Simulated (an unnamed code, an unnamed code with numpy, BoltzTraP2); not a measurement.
## LuGaN2 (invented, CuAu-ordered zincblende type): |S| of holes against n = N_ionised, fitted and tested on a withheld row

System: LuGaN2 (invented, CuAu-ordered zincblende type), 1 Ga, 1 Lu and 2 N in the cell, space group P-4m2. Cell as run: a = 3.402, b = 3.402, c = 4.769 Å, angles 90.0, 90.0, 90.0°, 4 atoms. From the study “What limits the mobility in LuGaN2 (invented, CuAu-ordered zincblende type)”.

Method: DFT PBEsol, scalar-relativistic, plane waves, PAW (unnamed code). Settings shared by all rows: cutoff 420 eV. The relaxation-time mobilities include in-scattering, computed again from the inputs after a first pass without it. The continuum model cannot tell whether a carrier traps itself on a few atoms, as holes do in many halides and oxides. Two models stand side by side: the polaron model dresses the carrier and counts polar modes alone, while the relaxation-time model keeps the bare mass and adds acoustic and impurity scattering, so their mobilities need not agree. Hellwarth's formula also reads low where kT is well under the phonon energy, by about 3kT/2ħω. These are closed-form models on parabolic, isotropic bands, good for trends.

Parabolic valleys; elastic rates added, polar scattering with in-scattering (Rode's ladder).

Results; the value marked ? is withheld:

```csv
n = N_ionised (cm⁻³),|S| of holes (μV/K)
1.000e15,1120
1.000e16,922
1.000e17,?
1.000e18,538
1.000e19,352
1.000e20,166
```

**Question.** What |S| of holes should the row at n = N_ionised = 1.000e17 cm⁻³ hold? Fit a suitable law to the other rows.

**Law.** For a non-degenerate semiconductor the Seebeck coefficient moves by (k/e) ln 10 = 198 μV/K for each decade of carriers, a straight line in log10 n. Only rows with |S| over 200 μV/K (a picked bound, near the onset of degeneracy) and past any maximum of |S| are used. In symbols, S = c0 + c1 log10 n, with |S| of holes in μV/K.

**Fit.** Least squares on 4 rows: the means are 17 for log10 n and 733 for the value; the sums about the means are Sxx = 10 and Sxy = -1920. So c1 = Sxy/Sxx = -192 and c0 = 733 − c1 × 17 = 3997.

```csv
n = N_ionised (cm⁻³),log10 n,computed,fit,computed − fit
1.000e15,15,1120,1117.0,3.0
1.000e16,16,922,925.0,-3.0
1.000e18,18,538,541.0,-3.0
1.000e19,19,352,349.0,3.0
```

The slope is -192 μV/K a decade, 97 % of the non-degenerate 198.

**Prediction.** At n = N_ionised = 1.000e17 cm⁻³, log10 n = 17, so the law predicts 733.0 μV/K. The computed value is 727 μV/K, 6.0 below the prediction (0.8 % of it). The row lies between fitted rows, so this is an interpolation. The miss is 2 times the rms residual of the fit, 3.0.

Wall times in the study that this comes from, which may hold more runs than are used here (PBEsol, LuGaN2, 4 atoms), all on 2 threads of AMD EPYC 7R43 (Zen 3), shared host:

| program | run | k-mesh | cutoff | dense mesh | runs | wall time |
| --- | --- | --- | --- | --- | --- | --- |
| unnamed code | SCF | 6×6×4 | 420 eV | – | 1 | 5 s |
| unnamed code | cell relaxation | 6×6×4 | 420 eV | – | 1 | 45 s |
| unnamed code | cell relaxation | 8×8×6 | 420 eV | – | 2 | 19 to 33 s each |
| unnamed code | SCF, dense-mesh levels and bands, from a saved state | 8×8×6 | 420 eV | 18×18×12 | 1 | 44 s |
| unnamed code | SCF and states at listed k-points, from a saved state | 8×8×6 | 420 eV | – | 1 | 22 s |
| BoltzTraP2 | BoltzTraP2 interpolation and integration | – | – | 18×18×12 | 1 | 9.5 s |
| unnamed code | relaxation of atoms and states at listed k-points | 6×6×6 | 420 eV | – | 6 | 17 to 33 s each |
| unnamed code | SCF | 6×6×6 | 420 eV | – | 1 | 15 s |
| unnamed code | DFPT phonons | 8×8×6 | 420 eV | – | 1 | 5.4 min |

[Launcher and loader lines and one remark on files are left out of these logs.]

[Logs are printed without paths, hosts, clocks, repeated set-up lines and the standing remarks that a program may print on its own settings, such as how far it seeks lower states.]

[Hosts, paths, dates, database ids (printed as entryN), source tags and the programs' standing remarks are cut or masked in the printed files.]
